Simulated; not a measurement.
# 3-layer 2H-WSSe (2H stacking) in a perpendicular field, part 2 of 3

What dipole does a perpendicular field induce in the 3-layer 2H-WSSe (2H stacking), and does the gap follow? A positive field points along +c.

Plane-wave DFT, PBE-D3(BJ), built-in PAW.

So far. Step 2 (Relaxing the slab): The lattice constant a goes from 3.250 to 3.217 Å.

## Step 3: Single point, field 0, start network

A sawtooth potential applies the field, turning back in the middle of the vacuum. With the dipole correction the typed value is the field outside the slab. The induced dipole is small, so the SCF threshold is tight.

The cell differs from the one that the last finished run ended in (c 64.814 → 33.739 Å).

Input file input.yaml:

```yaml
crystal:
  lattice:
    - [3.2169687175, 0.0, 0.0]
    - [-1.6084843588, 2.7859766325, 0.0]
    - [0.0, 0.0, 33.7390499218]
  atoms:
    - { symbol: Se, position: [0.3333333333, 0.6666666667, 0.2667532139] }
    - { symbol: W, position: [0.0, 0.0, 0.3177118486] }
    - { symbol: S, position: [0.3333333333, 0.6666666667, 0.3634187258] }
    - { symbol: Se, position: [0.0, 0.0, 0.4517152478] }
    - { symbol: W, position: [0.3333333333, 0.6666666667, 0.5026202428] }
    - { symbol: S, position: [0.0, 0.0, 0.5483085172] }
    - { symbol: Se, position: [0.3333333333, 0.6666666667, 0.6365579489] }
    - { symbol: W, position: [0.0, 0.0, 0.6874902512] }
    - { symbol: S, position: [0.3333333333, 0.6666666667, 0.7332467861] }
kpoints:
  mp_grid: { grid: [18, 18, 1] }
  band_path:
    path: [[0, 0, 0], [0.5, 0, 0], [0.33333333, 0.33333333, 0], [0, 0, 0]]
    npoints: 16
hamiltonian:
  xc: pbe
  dispersion: d3bj
scf:
  occupations: { method: fermi_dirac, width: 0.02585 }
  convergence: { dr2_threshold: 1.0e-10 }
efield:
  axis: 3
  dipole_correction: true
  ramp_position: 0.97
  ramp_width: 0.06
  amplitude: 0
output:
  dos: { projected: true, e_range: [-6, 5] }
  write_potential: true
  write_density: true
  volumetric_format: npy
  elf: true
```

On the command line:

```sh
> dft run input.yaml --threads 4 --pin off --max-ram 8192MiB --backend cpu --events-out ev --progress --plain --runs-dir out
```

Numbers of over 12 decimals in the logs are rounded to 6 here.

The log of the run:

```text
[...]
Crystal: 9 atoms, lattice volume = 302.383 Å³
Basis set: ecut = 420 eV, 5993 PW (Γ)
Bands: 65, of which v1, the nominal top of the filled ones, is band 54 counted from 1 (53 counted from 0)
Symmetry: 6 space group operations
[...]
k-points: 37 of 324 (time reversal used)
[...]
SCF iter   1: F=—  HF=-50277.578650 eV  |F-HF|=—  |Δ(HF+E_count)|=         —  Δρ=4.11e-3  dr2=1.47e-1  ethr=1.77e-3  p=-0.096 e·Å  D=-5.73e-2 V/Å  ΔV_dip=1.93 eV  dr2_dipole=7.22e-3  V_vac-E_F(+/−)=5.43/3.50 eV  ⟨swp⟩=8.1  Hψ=9974  notcnv=0  defer=6
efield: sawtooth ramp at fractional position 0.9700 (set: `efield.ramp_position`, or a place that a band, a saddle search or an elastic batch's reference lends), width 0.0600; the density the first Hamiltonian is built on has a dipole p = -0.096 e·Å; the dipole correction subtracts the counter field D = -5.73e-2 V/Å, which shifts the + side's vacuum level by +1.93 eV against the − side's; the planar-averaged density in the ramp window peaks in size at 3.8e-5 e/Å³
[...]
SCF iter   2: F=—  HF=-50277.577305 eV  |F-HF|=—  |Δ(HF+E_count)|=   1.35e-3  Δρ=2.32e-3  dr2=3.73e-2  ethr=1.36e-4  p=-0.076 e·Å  D=-4.53e-2 V/Å  ΔV_dip=1.53 eV  dr2_dipole=1.25e-2  V_vac-E_F(+/−)=5.35/3.82 eV  ⟨swp⟩=3.4  Hψ=4122  notcnv=0  defer=106
[...]
SCF iter  14: F=-50277.578031 eV  HF=-50277.578031 eV  |F-HF|=1.24e-10  |Δ(HF+E_count)|=  9.46e-11  Δρ=9.45e-8  dr2=7.79e-11  ethr=1.00e-12  p=-0.100 e·Å  D=-6.00e-2 V/Å  ΔV_dip=2.03 eV  dr2_dipole=4.07e-15  V_vac-E_F(+/−)=5.51/3.48 eV  ⟨swp⟩=10.8  Hψ=8301  notcnv=0
SCF 1 converged in 14 iterations: F = -50277.578031 eV  dr2 = 7.79e-11
[...]
NSCF: frozen V_eff on 49 k-points
efield: sawtooth ramp at fractional position 0.9700 (kept from the solve that this one continues, or follows in the run), width 0.0600; the density the first Hamiltonian is built on has a dipole p = -0.100 e·Å; the dipole correction subtracts the counter field D = -6.00e-2 V/Å, which shifts the + side's vacuum level by +2.03 eV against the − side's; the planar-averaged density in the ramp window peaks in size at 1.1e-5 e/Å³
[...]
SCF converged after 14 iterations
Free energy (F): -50277.578031 eV
[...]
Internal energy: -50277.578023 eV  (E = F + TS)
E sigma→0 (E₀):  -50277.578027 eV
Entropy (-TS):   -0.000009 eV (-0.001 meV/atom)
Fermi energy:    5.283597 eV
Dipole field:    D = -0.060049 V/Å  (p = -0.100346 e·Å, saw-weighted, corrected)
Work function:   Φ+ = 5.5098 eV   Φ− = 3.4838 eV
Levels:          The Fermi level and band energies are counted from a zero that moves with the ramp; work functions are not
[...]
--- Band table (eV; the first three rows and the last of 37) ---
  k-point 0: bands = [... 50 lower, 3.8196, 3.9896, 4.5365, 5.1219, 6.6984, 6.6984, 6.9627, 6.9627, ... 7 higher]
  k-point 1: bands = [... 50 lower, 3.7461, 4.0223, 4.5109, 5.0620, 6.6493, 6.7445, 6.7654, 6.9482, ... 7 higher]
  k-point 2: bands = [... 50 lower, 3.5960, 3.9316, 4.4016, 4.8903, 6.3325, 6.6000, 6.6762, 7.0896, ... 7 higher]
  k-point 36: bands = [... 50 lower, 2.6582, 3.7268, 4.3492, 5.0156, 5.5693, 6.2026, 6.6211, 6.8606, ... 7 higher]
```

Wall time 75 s (4 threads of Intel Xeon at 2.50GHz (Skylake/Cascade Lake), shared host); peak memory 1.3 GiB; 4.3 min of CPU time.

Numbers from this step:

```
dipole along the normal            : -0.1003 e·Å
gap along the path                 : 0.3639 eV
smallest direct gap along the path : 0.5537 eV
step between the vacuum levels     : 2.026 eV
ionisation energy, upper face      : 5.671 eV
electron affinity, upper face      : 5.308 eV
ionisation energy, lower face      : 3.645 eV
gap, the smaller of path and mesh  : 0.3639 eV
```

Running mean over a fixed 2.7 Å (it still follows the layers) of the planar mean; the ramp of the sawtooth is left out. Electron's electrostatic potential energy less the Fermi level against z:

```
z (Å)  electron's electrostatic potential energy less the Fermi level (eV)
    4                                                                 3.48
    5                                                                 3.48
    6                                                                 3.44
    7                                                                 2.49
    8                                                                -1.12
    9                                                                -5.64
   10                                                                -11.1
   11                                                                -12.0
   12                                                                -8.74
   13                                                                -2.70
   14                                                                -1.10
   15                                                                -3.69
   16                                                                -9.84
   17                                                                -11.2
   18                                                                -9.83
   19                                                                -2.95
   20                                                               -0.597
   21                                                                -2.05
   22                                                                -8.00
   23                                                                -10.3
   24                                                                -10.3
   25                                                                -3.42
   26                                                                 1.69
   27                                                                 5.19
   28                                                                 5.50
   29                                                                 5.51
   30                                                                 5.51
```

The density of states has structure finer than the step of the table below, so its rows give means over 0.25 eV, whole bins alone (the curve runs from -6 to 2.19 eV). Peaks (eV: height): -5.390: 11.4, -4.480: 13.0, -2.770: 14.0, -2.360: 11.7, -2.250: 13.3, 1.990: 11.1, 2.050: 11.6.

Density of states against energy, zero at the Fermi level of the run, which the smearing sets inside the gap; means over each step:

```
energy (eV)  density of states (states/eV a cell)
      -5.75                                  7.69
      -5.50                                  6.55
      -5.25                                  5.54
      -5.00                                  6.25
      -4.75                                  6.54
      -4.50                                  8.02
      -4.25                                  7.39
      -4.00                                  5.35
      -3.75                                  7.62
      -3.50                                  9.15
      -3.25                                  6.64
      -3.00                                  7.49
      -2.75                                  7.17
      -2.50                                  6.75
      -2.25                                  9.10
      -2.00                                  6.17
      -1.75                                  5.93
      -1.50                                  4.79
      -1.25                                  3.06
      -1.00                                  3.83
      -0.75                                  2.50
      -0.50                                  1.22
      -0.25                                 0.452
       0.00                                     0
       0.25                                  1.05
       0.50                                  2.78
       0.75                                  2.23
       1.00                                  5.73
       1.25                                  6.29
       1.50                                  6.84
       1.75                                  8.87
       2.00                                  9.05
```

Projected DOS per atom over height of the atomic layer and energy from the Fermi level. Layers: Se W S Se W S Se W S from below.

Values in states/eV, 22 rows by 9 columns, each cell a mean:
```
0.35 1.13 0.48 0.69 2.70 0.71 0.36 1.26 0.22
0.51 1.99 0.50 0.59 2.36 0.51 0.30 0.82 0.14
0.63 2.67 0.73 0.39 1.31 0.21 0.04 0.10 0.02
0.56 1.87 0.31 0.18 0.48 0.09 0.02 0.04 0.01
0.57 1.52 0.26 0.05 0.12 0.02 0.00 0.00 0.00
0.10 0.23 0.05 0.01 0.03 0.00 0.00 0.00 0.00
0.00 0.00 0.00 0.00 0.02 0.02 0.05 0.26 0.05
0.00 0.00 0.00 0.01 0.05 0.02 0.20 1.06 0.29
0.00 0.01 0.01 0.05 0.43 0.14 0.50 1.69 0.71
0.01 0.13 0.10 0.33 1.21 0.39 0.41 0.50 0.34
0.10 0.63 0.18 0.42 1.38 0.55 1.14 0.88 0.59
0.38 1.55 0.50 0.61 0.64 0.36 1.15 0.75 0.92
0.35 0.92 0.39 1.20 0.93 0.64 1.19 0.59 0.96
0.89 0.74 0.48 1.19 0.74 0.95 0.49 0.92 0.81
1.24 0.94 0.69 0.87 0.60 0.82 0.52 0.79 0.69
1.41 0.72 1.17 0.60 0.90 0.86 0.95 1.08 1.34
0.51 0.65 0.67 0.54 0.89 0.80 0.41 0.44 0.53
0.54 0.74 0.74 0.81 0.83 0.99 0.69 0.83 0.99
0.72 1.07 1.05 0.57 0.62 0.71 0.88 0.84 1.02
0.80 0.69 0.87 0.73 0.82 0.88 0.40 0.36 0.45
0.50 0.53 0.56 0.75 0.66 0.86 0.70 0.67 0.75
0.93 0.91 0.96 0.45 0.41 0.57 0.86 0.93 0.79
```
Columns: height of the atomic layer (Å) from 9 to 24.7 (not evenly spaced); rows upwards: energy from the Fermi level (eV) from -5.96 to 2.14.

The electronic bands at the labelled points (eV, zero at the Fermi level of the run, which the smearing sets inside the gap):

```
  point  band 51  band 52  band 53  band 54  band 55  band 56  band 57  band 58
      Γ    -1.46    -1.29    -0.75    -0.16     1.41     1.41     1.68     1.68
halfway    -2.00    -1.80    -1.69    -1.10     0.49     0.99     1.18     1.62
      M    -1.88    -1.87    -1.21    -1.19     1.21     1.47     1.85     2.13
halfway    -2.45    -1.92    -1.29    -0.62     0.89     1.51     1.78     1.92
      K    -2.63    -1.56    -0.93    -0.27     0.29     0.92     1.34     1.58
halfway    -2.26    -1.69    -1.63    -0.97     0.20     0.86     1.08     1.42
      Γ    -1.46    -1.29    -0.75    -0.16     1.41     1.41     1.68     1.68
```

Valence density in the ca plane at fractional y = 0.667, with atoms of Se and S and W within 0.2 Å of it. It is the smooth field of the valence electrons, not physical close to the nuclei.

Ten steps, logarithmic in the rise over the least value, from '0' (0 e/Å³) to '9' (26 e/Å³), each cell a mean:
```
00000000000000011112321111000011222111112221
00000000000000011112321110000011222111112221
00000000000001122212222221100001122122222211
00000000000012454321112333210000111345532110
00000000000013798421113323320000012466652100
00000000000013798421113323320000012466652100
00000000000012465321112333210000111355532110
00000000000001222212222222100001122223222211
```
Columns run along c (16.0 Å, from fractional 0.10 to 0.58 of the cell), rows up along a (3.2 Å). Atoms in or near the plane, at fractional coordinates: Se at (0.27, 0.33), S at (0.36, 0.33), W at (0.50, 0.33).

ELF in the ca plane at fractional y = 0.667, with atoms of Se and S and W within 0.2 Å of it. It is the smooth field of the valence electrons, not physical close to the nuclei.

Ten even steps from '0' (0.00) to '9' (0.91), each cell a mean:
```
00000000000012334312321332100367777533357887
00000000000001233212321222100378777533357888
00000000001356777632224677630146776323236776
00000000024789877763237888982013443356633442
00000000136899734763247525995000122563662210
00000000136899723663247415995000122562563210
00000000025799877763247878983012343367643432
00000000001467777642225788740146665323335665
```
Columns run along c (16.0 Å, from fractional 0.10 to 0.58 of the cell), rows up along a (3.2 Å). Atoms in or near the plane, at fractional coordinates: Se at (0.27, 0.33), S at (0.36, 0.33), W at (0.50, 0.33).

Electrostatic potential energy in the ca plane at fractional y = 0.667, with atoms of Se and S and W within 0.2 Å of it. With pseudopotentials it is smooth inside the atoms' cores, unlike the true potential.

Ten even steps from '0' (-39 eV) to '9' (10 eV), each cell a mean:
```
99999999999999999999988655789999999876788888
99999999999999999999988655789999999876788888
99999999999999999987778777788889999987887667
99999999999999999855557888853358999999873102
99999999999999999656755888721226999999850000
99999999999999999657755888722216999999840000
99999999999999999855547888752248999999862001
99999999999999999986678777787789999988886556
```
Columns run along c (16.0 Å, from fractional 0.06 to 0.53 of the cell; values clipped at the 3rd and 97th percentile), rows up along a (3.2 Å). Atoms in or near the plane, at fractional coordinates: Se at (0.27, 0.33), S at (0.36, 0.33), W at (0.50, 0.33).

The gap is 0.36 eV, with the valence edge 5.67 eV and the conduction edge 5.31 eV under the upper vacuum level. Spin-orbit coupling, left out in this run, matters for the bands of elements this heavy.

## Step 4: Atoms held, field 0.1 V/Å

Edit input.yaml of step 3 so:

```diff
@@ -29,7 +29,6 @@
   dipole_correction: true
-  ramp_position: 0.97
-  ramp_width: 0.06
-  amplitude: 0
+  ramp_position: 0.963
+  ramp_width: 0.0697
+  amplitude: 0.1
 output:
-  dos: { projected: true, e_range: [-6, 5] }
   write_potential: true
@@ -37,2 +36 @@
   volumetric_format: npy
-  elf: true
```

The log of the run:

```text
[...]
Crystal: 9 atoms, lattice volume = 302.383 Å³
Basis set: ecut = 420 eV, 5993 PW (Γ)
Bands: 65, of which v1, the nominal top of the filled ones, is band 54 counted from 1 (53 counted from 0)
Symmetry: 6 space group operations
[...]
k-points: 37 of 324 (time reversal used)
[...]
k-point 0: bands = [... 50 lower, 3.9024, 3.9616, 4.5625, 5.1902, 6.6267, 6.6267, 6.8830, 6.8830, ... 7 higher]
  k-point 1: bands = [... 50 lower, 3.8287, 4.0170, 4.5412, 5.1330, 6.5760, 6.6738, 6.6843, 6.8676, ... 7 higher]
  k-point 2: bands = [... 50 lower, 3.6477, 3.9277, 4.4352, 4.9697, 6.2483, 6.5315, 6.6027, 7.0195, ... 7 higher]
  k-point 36: bands = [... 50 lower, 2.7419, 3.6511, 4.3518, 5.0974, 5.4938, 6.2063, 6.5598, 6.9441, ... 7 higher]
[key lines of the parts left out:]
SCF converged after 20 iterations
Free energy (F): -50277.572016 eV
Fermi energy:    5.282421 eV
Dipole field:    D = -0.011843 V/Å  (p = -0.019791 e·Å, saw-weighted, corrected)
```

Wall time 81 s (4 threads); peak memory 1.2 GiB; 5 min of CPU time.

The dipole is -0.0198 e·Å, 0.0806 e·Å from its value without field, and the gap 0.224 eV.

## Step 5: Atoms held, field -0.1 V/Å

Edit input.yaml of step 4 so:

```diff
@@ -31,3 +31,3 @@
   ramp_width: 0.0697
-  amplitude: 0.1
+  amplitude: -0.1
 output:
```

The log of the run:

```text
[...]
Crystal: 9 atoms, lattice volume = 302.383 Å³
Basis set: ecut = 420 eV, 5993 PW (Γ)
Bands: 65, of which v1, the nominal top of the filled ones, is band 54 counted from 1 (53 counted from 0)
Symmetry: 6 space group operations
[...]
k-points: 37 of 324 (time reversal used)
[...]
k-point 0: bands = [... 50 lower, 3.7407, 4.0249, 4.5199, 5.0627, 6.7823, 6.7823, 7.0550, 7.0550, ... 7 higher]
  k-point 1: bands = [... 50 lower, 3.6744, 4.0469, 4.4897, 4.9997, 6.7345, 6.8274, 6.8589, 7.0414, ... 7 higher]
  k-point 2: bands = [... 50 lower, 3.5622, 3.9582, 4.3761, 4.8182, 6.4285, 6.6801, 6.7616, 7.1005, ... 7 higher]
  k-point 36: bands = [... 50 lower, 2.5790, 3.8147, 4.3546, 4.9378, 5.6573, 6.2067, 6.6908, 6.7807, ... 7 higher]
[key lines of the parts left out:]
SCF converged after 21 iterations
Free energy (F): -50277.592071 eV
Fermi energy:    5.294028 eV
Dipole field:    D = -0.107971 V/Å  (p = -0.180427 e·Å, saw-weighted, corrected)
```

The job ended after 83 s (4 threads; peak memory 1.2 GiB; 5.1 min of CPU time).

The dipole is -0.180 e·Å, -0.0801 e·Å from its value without field, and the gap 0.505 eV.

## Step 6: Atoms held, field 0.2 V/Å

Edit input.yaml of step 5 so:

```diff
@@ -31,3 +31,3 @@
   ramp_width: 0.0697
-  amplitude: -0.1
+  amplitude: 0.2
 output:
```

The log of the run:

```text
[...]
Crystal: 9 atoms, lattice volume = 302.383 Å³
Basis set: ecut = 420 eV, 5993 PW (Γ)
Bands: 65, of which v1, the nominal top of the filled ones, is band 54 counted from 1 (53 counted from 0)
Symmetry: 6 space group operations
[...]
k-points: 37 of 324 (time reversal used)
[...]
k-point 0: bands = [... 50 lower, 3.9569, 3.9569, 4.5785, 5.2376, 6.5725, 6.5725, 6.8221, 6.8221, ... 7 higher]
  k-point 1: bands = [... 50 lower, 3.8831, 4.0212, 4.5604, 5.1823, 6.5199, 6.6204, 6.6214, 6.8060, ... 7 higher]
  k-point 2: bands = [... 50 lower, 3.7015, 3.9310, 4.4562, 5.0245, 6.1819, 6.4793, 6.5467, 6.9612, ... 7 higher]
  k-point 36: bands = [... 50 lower, 2.7990, 3.5938, 4.3489, 5.1515, 5.4370, 6.2041, 6.5101, 6.9991, ... 7 higher]
[key lines of the parts left out:]
SCF converged after 20 iterations
Free energy (F): -50277.574160 eV
Fermi energy:    5.277148 eV
Dipole field:    D = 0.037869 V/Å  (p = 0.063282 e·Å, saw-weighted, corrected)
```

Wall time 82 s (4 threads); peak memory 1.2 GiB; 5 min of CPU time.

The dipole is 0.0633 e·Å, 0.164 e·Å from its value without field, and the gap 0.119 eV.

(Continued in part 3 of 3.)

[Logs are printed without paths, hosts, clocks, repeated set-up lines and the standing remarks that a program may print on its own settings, such as how far it seeks lower states.]

[Hosts, paths, dates, database ids (printed as entryN), source tags and the programs' standing remarks are cut or masked in the printed files.]

[Maps of the electrostatic potential energy from the program leave out the sawtooth potential of an applied field or a dipole correction, so their vacuum need not be flat; planar profiles and work functions include it.]

[The density of states shown here was stored with 400 of the rows of the run's finer table, so its peaks can read low, often by over a quarter, or be missed, and its means over a window can be off by a tenth or more.]
